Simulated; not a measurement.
# Barriers and T(E) in SiC/AlN/HfB2, part 3 of 5

Aim: where the metal's Fermi level sits in the semiconductor's gap in SiC/AlN/HfB2, and what the stack passes. The semiconductor is SiC zinc blende(111), undoped, with its far face capped by hydrogen, and the metal is HfB2 AlB2(0001), with AlN wurtzite(0001) between them (whole bilayers). After relaxation the nearest pair at the metal is B–Al at 2.67 Å, at a slant. The common net has a side of 3.114 Å, which strains the semiconductor by +0.5 %, the layer between by -0.5 % and the metal by -1.1 %, against typed lattice constants near PBE's. The first steps treat the bulk crystals alone.

PBE DFT, plane waves, PAW files (the session's first sound run).

So far. Step 4 (Relaxing the interfaces): The largest force component on a free atom ends at 0.023 eV/Å. At one or more of this run's solves the program warned of density in the dipole ramp over its bound, where dipole, forces and levels can be off.

## 5. T(E) from the semiconductor into the metal, atomic planes in the barrier 4, gap between the electrodes 7.09 Å

This step: PBE DFT, plane waves, PAW files; ballistic transmission by layer matching between semi-infinite leads.

System of this step: SiC/AlN/HfB2. The cell holds 37 atoms: 7 C, 7 Si, 2 N, 2 Al, 12 B, 6 Hf and 1 H. Its edges and angles: a = 3.114 Å, b = 3.114 Å, c = 57.210 Å, α = 90.0°, β = 90.0°, γ = 120.0°. Regions: left electrode, 14 atoms (7 C and 7 Si); barrier, 4 atoms (2 N and 2 Al); right electrode, 18 atoms (12 B and 6 Hf). Vacuum lies along c.

The semiconductor is one lead and the metal the other. The lead's open channels mark its band edges against the Fermi level.

Contents of input.yaml:

```yaml
crystal:
  lattice:
    - [3.114, 0.0, 0.0]
    - [-1.557, 2.6968031074, 0.0]
    - [0.0, 0.0, 57.2103887529]
  atoms:
    - { symbol: C, position: [0.66666667, 0.33333333, 0.1415826771] }
    - { symbol: Si, position: [0.0, 0.0, 0.1525697601] }
    - { symbol: C, position: [0.0, 0.0, 0.1857345211] }
    - { symbol: Si, position: [0.33333333, 0.66666667, 0.1967216041] }
    - { symbol: C, position: [0.33333333, 0.66666667, 0.229886365] }
    - { symbol: Si, position: [0.66666667, 0.33333333, 0.240873448] }
    - { symbol: C, position: [0.66666667, 0.33333333, 0.274038209] }
    - { symbol: Si, position: [0.0, 0.0, 0.2850252919] }
    - { symbol: C, position: [0.0, 0.0, 0.3181900529] }
    - { symbol: Si, position: [0.33333333, 0.66666667, 0.3291771359] }
    - { symbol: C, position: [0.33333333, 0.66666667, 0.3623418968] }
    - { symbol: Si, position: [0.66666667, 0.33333333, 0.3733289798] }
    - { symbol: C, position: [0.66666667, 0.33333333, 0.4067639027] }
    - { symbol: Si, position: [0.0, 0.0, 0.4169599337] }
    - { symbol: "N", position: [0.0, 0.0, 0.4486020553] }
    - { symbol: Al, position: [0.33333333, 0.66666667, 0.4604244488] }
    - { symbol: "N", position: [0.33333333, 0.66666667, 0.4929932839] }
    - { symbol: Al, position: [0.0, 0.0, 0.5060226666] }
    - { symbol: B, position: [0.33333333, 0.66666667, 0.5412255241] }
    - { symbol: B, position: [0.66666667, 0.33333333, 0.540432013] }
    - { symbol: Hf, position: [0.0, 0.0, 0.5710720247] }
    - { symbol: B, position: [0.33333333, 0.66666667, 0.6018384439] }
    - { symbol: B, position: [0.66666667, 0.33333333, 0.6018384439] }
    - { symbol: Hf, position: [0.0, 0.0, 0.6324835724] }
    - { symbol: B, position: [0.33333333, 0.66666667, 0.6631287008] }
    - { symbol: B, position: [0.66666667, 0.33333333, 0.6631287008] }
    - { symbol: Hf, position: [0.0, 0.0, 0.6937738293] }
    - { symbol: B, position: [0.33333333, 0.66666667, 0.7244189577] }
    - { symbol: B, position: [0.66666667, 0.33333333, 0.7244189577] }
    - { symbol: Hf, position: [0.0, 0.0, 0.7550640862] }
    - { symbol: B, position: [0.33333333, 0.66666667, 0.7857092146] }
    - { symbol: B, position: [0.66666667, 0.33333333, 0.7857092146] }
    - { symbol: Hf, position: [0.0, 0.0, 0.8163543431] }
    - { symbol: B, position: [0.33333333, 0.66666667, 0.8469994715] }
    - { symbol: B, position: [0.66666667, 0.33333333, 0.8469994715] }
    - { symbol: Hf, position: [0.0, 0.0, 0.8776446] }
    - { symbol: H, position: [0.66666667, 0.33333333, 0.1223554] }
kpoints:
  mp_grid: { grid: [12, 12, 1] }
scf:
  occupations: { method: fermi_dirac, width: 0.1 }
  max_iter: 150
hamiltonian:
  xc: pbe
efield:
  axis: 3
  dipole_correction: true
output:
  transmission:
    kmesh: [18, 18]
    e_range: [-2.5, 2.5]
    de: 0.05
    leads: [[5, 7], [27, 30]]
  dos: { projected: true, e_range: [-6, 5], de: 0.05 }
  write_potential: true
  write_density: true
  volumetric_format: npy
  elf: true
```

Command:

```
> dft run input.yaml --threads 4 --pin off --max-ram 16384MiB --backend cpu --events-out ev --progress --plain --runs-dir out
```

Numbers of over 12 decimals in the logs are rounded to 6 here.

What it wrote:

```text
[...]
Crystal: 37 atoms, lattice volume = 480.444 Å³
Basis set: ecut = 420 eV, 9359 PW (Γ)
Bands: 170, of which v1, the nominal top of the filled ones, is band 133 counted from 1 (132 counted from 0)
Symmetry: 6 space group operations
[...]
k-points: 19 of 144 (time reversal used)
[...]
SCF iter   1: F=—  HF=-104288.330322 eV  |F-HF|=—  |Δ(HF+E_count)|=         —  Δρ=5.75e-3  dr2=1.62e1  ethr=1.77e-3  p=-0.193 e·Å  D=-7.28e-2 V/Å  ΔV_dip=4.17 eV  dr2_dipole=2.99e1  V_vac-E_F(+/−)=5.57/1.44 eV  ⟨swp⟩=9.2  Hψ=17974  notcnv=0  defer=141
[...]
SCF iter  13: F=-104288.086206 eV  HF=-104288.086206 eV  |F-HF|=8.88e-10  |Δ(HF+E_count)|=   9.92e-9  Δρ=1.06e-6  dr2=6.34e-9  ethr=3.77e-11  p=-0.087 e·Å  D=-3.26e-2 V/Å  ΔV_dip=1.87 eV  dr2_dipole=1.35e-9  V_vac-E_F(+/−)=4.60/2.77 eV  ⟨swp⟩=20.1  Hψ=13843  notcnv=0
[...]
SCF 1 converged in 13 iterations: F = -104288.086206 eV  dr2 = 6.34e-9
[...]
transmission: 174 of 1739 steps passed
transmission: 350 of 1739 steps passed
[...]
transmission: 1739 of 1739 steps passed
WARN: The output density's exchange-correlation potential varies sharply where the density is thin. Do not read a vacuum level from v_tot or v_xc, or from such a field of the output density. On a cell that repeats whose density bears no net charge and no dipole along the vacuum's axis use v_es (v_loc + v_h of the components); under efield.dipole_correction with no amplitude use v_es + v_field, which holds any externa [...]
SCF converged after 13 iterations
Free energy (F): -104288.086206 eV
[...]
Internal energy: -104287.973670 eV  (E = F + TS)
E sigma→0 (E₀):  -104288.029938 eV
Entropy (-TS):   -0.112536 eV (-3.042 meV/atom)
Fermi energy:    10.966163 eV
Dipole field:    D = -0.032582 V/Å  (p = -0.086509 e·Å, saw-weighted, corrected)
Work function:   Φ+ = 4.6003 eV (in doubt: plateau slope 2.2e-1 eV/Å)   Φ− = 2.7715 eV
[...]
--- Band table (eV; the first three rows and the last of 19) ---
  k-point 0: bands = [... 129 lower, 10.7504, 11.4147, 11.6561, 11.6561, 12.0235, 12.0235, 12.2074, 12.2447, ... 33 higher]
  k-point 1: bands = [... 129 lower, 10.6420, 11.1761, 11.5894, 11.6496, 12.1741, 12.1918, 12.2310, 12.4946, ... 33 higher]
  k-point 2: bands = [... 129 lower, 10.2718, 10.3906, 10.8221, 10.8496, 12.1431, 12.4824, 12.6029, 12.7721, ... 33 higher]
  k-point 18: bands = [... 129 lower, 8.3544, 9.5602, 10.1604, 11.1459, 11.1459, 13.0190, 13.0585, 13.0899, ... 33 higher]
--- Transmission ---
  basis      : 73 plane waves across, 47 finite elements along
  points     : 37, standing for a mesh of 18 x 18
  energies   : 101 from -2.500000 to 2.500000 eV about the Fermi level, 0.050000 eV apart; the leads are filled to 0.000000 eV, and channels, transmission and decay are at 0.000000 eV
  crystal 0  : C1Si1, at the sites [5, 7], period 2.5259 Å, over 15.16 Å; its Hamiltonian steps by up to 117.1 meV: too much for a lead, lay more layers or, if its atoms are ordered, name the step of that order
    offset         : up to 0.0000 Å between an atom of the period and one for which it stands
    channels       : 2.777778e-2 a spin
    conductance    : none, the energies end too early or step too widely for 300 K: set another output.transmission.e_range or a lower de, or, where they end at an eighth of basis.ecutwfc, a higher one
    slowest decay  : 0.0761 /Å at (0.4444, 0.0556)
  crystal 1  : B2Hf1, at the sites [27, 30], period 3.5064 Å, over 18.70 Å; its Hamiltonian steps by up to 74.2 meV: too much for a lead, lay more layers or, if its atoms are ordered, name the step of that order
[...]
channels       : 2.438272e-1 a spin
[...]
slowest decay  : 0.0536 /Å at (0.2222, 0.1667)
  junction   : crystal 0 to crystal 1, 16.94 to 41.27 Å
    transmission   : 0.000000e0 a spin
[...]
```

It took 3.3 min on 4 threads of Arm Neoverse V1, shared host; peak memory 3 GiB.

In the SCF lines HF is the Harris–Foulkes energy and dr2 the Hartree energy of the density residual, in eV; the loop may stop once dr2 is under the threshold and the program's other checks hold. Hψ counts applications of the Hamiltonian.

Numbers from this step:

| Property | Result |
| --- | --- |
| free energy | -104288.0862 eV |
| Fermi energy | 10.97 eV |
| level to which the leads are filled | 0 eV from the Fermi level |
| transmission at the Fermi level (a spin, zone mean) | 0 |
| channels of the lower lead | 0.02778 |
| channels of the upper lead | 0.2438 |
| potential step in the lower lead | 117.1 meV |
| potential step in the upper lead | 74.2 meV |

One spin. The transmission, zone mean by energy, zero at the Fermi level:

energy (eV), transmission, zone mean and a bar:
```
   -2.400      0.017 ####
   -2.350      0.026 ######
   -2.250      0.047 ###########
   -2.200      0.009 ##
   -2.000      0.004 #
   -1.800      0.003 #
   -1.600      0.001 
   -1.400      0.000 
   -1.200      0.000 
   -1.000      0.000 
   -0.800      0.000 
   -0.600      0.000 
   -0.400      0.000 
   -0.200      0.000 
    0.000      0.000 
    0.200      0.000 
    0.400      0.000 
    0.600      0.012 ###
    0.800      0.034 ########
    1.000      0.065 ################
    1.200      0.090 ######################
    1.250      0.096 #######################
    1.400      0.087 #####################
    1.550      0.124 ##############################
    1.600      0.103 #########################
    1.800      0.107 ##########################
    1.900      0.122 #############################
    2.000      0.102 #########################
    2.200      0.105 #########################
    2.400      0.125 ##############################
```

One spin. Table of open channels, zone mean by energy, zero at the Fermi level:

| energy (eV) | lower lead | upper lead |
| --- | --- | --- |
| -2.50 | 0.972 | 0.657 |
| -2.35 | 0.75 | 0.787 |
| -2.25 | 0.657 | 0.787 |
| -2.10 | 0.509 | 0.787 |
| -1.95 | 0.435 | 0.824 |
| -1.80 | 0.287 | 0.731 |
| -1.70 | 0.157 | 0.769 |
| -1.55 | 0.0463 | 0.843 |
| -1.40 | 0 | 0.769 |
| -1.30 | 0 | 0.620 |
| -1.15 | 0 | 0.491 |
| -1.00 | 0 | 0.522 |
| -0.90 | 0 | 0.540 |
| -0.75 | 0 | 0.503 |
| -0.60 | 0 | 0.262 |
| -0.45 | 0 | 0.225 |
| -0.35 | 0 | 0.262 |
| -0.20 | 0 | 0.299 |
| -0.05 | 0.00926 | 0.244 |
| 0.00 | 0.0278 | 0.244 |
| 0.05 | 0.0278 | 0.225 |
| 0.20 | 0.0648 | 0.281 |
| 0.35 | 0.120 | 0.503 |
| 0.45 | 0.120 | 0.522 |
| 0.60 | 0.176 | 0.639 |
| 0.75 | 0.176 | 0.713 |
| 0.90 | 0.231 | 0.806 |
| 1.00 | 0.306 | 0.898 |
| 1.15 | 0.306 | 0.997 |
| 1.30 | 0.343 | 1.07 |
| 1.40 | 0.361 | 1.20 |
| 1.55 | 0.472 | 1.35 |
| 1.70 | 0.528 | 1.59 |
| 1.80 | 0.528 | 1.66 |
| 1.95 | 0.602 | 1.68 |
| 2.10 | 0.639 | 1.73 |
| 2.25 | 0.713 | 1.68 |
| 2.35 | 0.806 | 1.59 |
| 2.50 | 0.898 | 1.76 |

Projected DOS an atom over height of the atomic layer and energy from the Fermi level. Layers: H C Si C Si C Si C Si C Si C Si C Si N Al N Al B2 Hf B2 Hf B2 Hf B2 Hf B2 Hf B2 Hf; projections on atoms miss part of the total, and the computed bands can run out at the top of the range; a column is the mean of 2 neighbouring layers, the last of those left over.

Ten even steps from '0' (0.00 states/eV) to '9' (1.66 states/eV), each cell a mean:
```
1211111111334446
0111111111343335
1211112223333325
1122222111333336
0000111111222227
0000000100222227
0000000100222225
0000000001212215
0000000000111103
0000000000000008
0000000000000019
0000000000110003
0000000001111113
1000000001121125
1122110011222224
1333221031333332
2332332141333221
1323333231333432
2333333431222221
1232333431222221
2222222421112221
2122222321111110
```
Columns: height of the atomic layer (Å) from 7.55 to 50.2 (not evenly spaced); rows upwards: energy from the Fermi level (eV) from -6 to 5.

Valence density in the ca plane at fractional y = 0.000, with atoms of Si and C and N and Al and Hf within 0.2 Å of it. It is the smooth field of the valence electrons, not physical close to the nuclei.

Ten steps, logarithmic in the rise over the least value, from '0' (0 e/Å³) to '9' (31 e/Å³), each cell a mean:
```
00011002345421000000000000037986200014898520
00011111123310000110000011114653111112465311
00111110011110001111000111111211111111121111
10111100000000001111001122211001122211100112
00111100000000001111000122111111112211111112
00111111112210000111000111112332111111333111
00011111234421000000000000126775200013687410
00010002345531000000000000037997300015899620
```
Columns run along c (16.0 Å, from fractional 0.38 to 0.66 of the cell), rows up along a (3.1 Å). Atoms in or near the plane, at fractional coordinates: Si at (0.42, 0.00), N at (0.45, 0.00), Al at (0.51, 0.00), Hf at (0.57, 0.00), Hf at (0.63, 0.00).

ELF in the ca plane at fractional y = 0.000, with atoms of Si and C and N and Al and Hf within 0.2 Å of it. It is the smooth field of the valence electrons, not physical close to the nuclei.

Ten even steps from '0' (0.00) to '9' (0.92), each cell a mean:
```
00000000000000000000133223896357510001100133
00000000000000000001257753677898411234321257
00000000000000000123358874235787423688742357
00000000000000001355457763002443346899853457
00000000000000001344457873113565335799843457
00000000000000000011258874457898412467532358
00000000000000000000146533787688510112210145
00000000000000000000122234995137510000000122
```
Columns run along c (16.0 Å, from fractional 0.00 to 0.28 of the cell), rows up along a (3.1 Å). Atoms in or near the plane, at fractional coordinates: Si at (0.15, 0.00), C at (0.19, 0.00).

Electrostatic potential energy in the ca plane at fractional y = 0.000, with atoms of Si and C and N and Al and Hf within 0.2 Å of it. With pseudopotentials it is smooth inside the atoms' cores, unlike the true potential.

Ten even steps from '0' (-36 eV) to '9' (15 eV), each cell a mean:
```
99999999999999999999983000572017999999999973
99999999999999999999997435787678999999899987
99999999999999999999998888999888899988889998
99999999999999999999999999999877789887778998
99999999999999999999999899999877789987788998
99999999999999999999998767898888899998889998
99999999999999999999985102685248999999999985
99999999999999999999982000460006999999999972
```
Columns run along c (16.0 Å, from fractional 0.00 to 0.28 of the cell; values clipped at the 3rd and 97th percentile), rows up along a (3.1 Å). Atoms in or near the plane, at fractional coordinates: Si at (0.15, 0.00), C at (0.19, 0.00).

The semiconductor's channels close between -1.50 and -0.10 eV. In the worse lead the potential repeats within 117 meV, which the program flags as too much for a lead, so a field runs through the lead, as a polar stacking gives, or the lead is short. At one or more of this run's solves the program warned of density in the dipole ramp over its bound, where dipole, forces and levels can be off.

(Part 3 of 5 ends here.)

[Logs are printed without paths, hosts, clocks, repeated set-up lines and the standing remarks that a program may print on its own settings, such as how far it seeks lower states.]

[Hosts, paths, dates, database ids (printed as entryN), source tags and the programs' standing remarks are cut or masked in the printed files.]
